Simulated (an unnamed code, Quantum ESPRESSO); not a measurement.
# Calculated records

```cif
data_tlbr
_symmetry_space_group_name_H-M 'Pm-3m'
_symmetry_Int_Tables_number 221
_cell_length_a 4.0600
_cell_length_b 4.0600
_cell_length_c 4.0600
_cell_angle_alpha 90.000
_cell_angle_beta 90.000
_cell_angle_gamma 90.000
_cell_volume 66.92
loop_
_atom_site_label
_atom_site_type_symbol
_atom_site_symmetry_multiplicity
_atom_site_Wyckoff_symbol
_atom_site_fract_x
_atom_site_fract_y
_atom_site_fract_z
_atom_site_occupancy
Tl1 Tl 1 a 0.00000 0.00000 0.00000 1
Br1 Br 1 b 0.50000 0.50000 0.50000 1
_calc_subject 'Complex bands of TlBr, caesium chloride type, lattice constant set to 4.06 Å'
_calc_method 'plane-wave DFT, PBE, PseudoDojo norm-conserving pseudopotentials (and 2 further levels or steps)'
_calc_program 'Quantum ESPRESSO 7.5 and the unnamed code'
_calc_settings_of_one_run 'cutoff 54 Ry, fixed occupations, nbnd 14, SCF threshold 1.00e-9 Ry, dojo-sr-pbe-0.4.1-standard potentials, 6×6×6 k-mesh'
_calc_notes 'A semilocal gap is too small, often by a third to a half and by more in narrow-gap crystals, so real barriers decay faster. Spin-orbit coupling is left out; depending on the atoms that carry the levels of interest, it can split and shift them by tenths of an eV to an eV or more.'
_calc_gap_on_the_scf_mesh '2.01 eV'
_calc_smallest_kappa_at_mid_gap_among_the_four_k_points_at_the_zone_centre '0.172 Å⁻¹'
_calc_peak_of_the_smallest_kappa_in_the_stop_band_at_the_zone_centre '0.174 Å⁻¹'
_calc_peak_of_the_smallest_kappa_in_the_stop_band_at_1_over_2_0 '0.205 Å⁻¹'
_calc_peak_of_the_smallest_kappa_in_the_stop_band_at_1_over_2_1_over_2 '0.327 Å⁻¹'
_calc_peak_of_the_smallest_kappa_in_the_stop_band_at_1_over_4_0 '0.405 Å⁻¹'
_calc_energy_of_the_peak_at_the_zone_centre_over_the_highest_filled_level '0.92 eV'
_calc_peak_at_the_zone_centre_by_dft '0.173 Å⁻¹'
```

Wall times in the study that this comes from, which may hold more runs than are used here (PBE, TlBr, 2 atoms):

| program | run | k-mesh | cutoff | hardware | wall time |
| --- | --- | --- | --- | --- | --- |
| unnamed code | SCF and transmission | 6×6×6 | 420 eV | 2 threads of Arm Neoverse N1, overloaded host | 56 s |

Each time is that of one step. Some steps read the files of earlier runs, which need not all be listed here.

[Logs are printed without paths, hosts, clocks, repeated set-up lines and the standing remarks that a program may print on its own settings, such as how far it seeks lower states.]

[Hosts, paths, dates, database ids (printed as entryN), source tags and the programs' standing remarks are cut or masked in the printed files.]

[Maps of the electrostatic potential energy from the unnamed code leave out the sawtooth potential of an applied field or a dipole correction, so their vacuum need not be flat; planar profiles and work functions include it.]
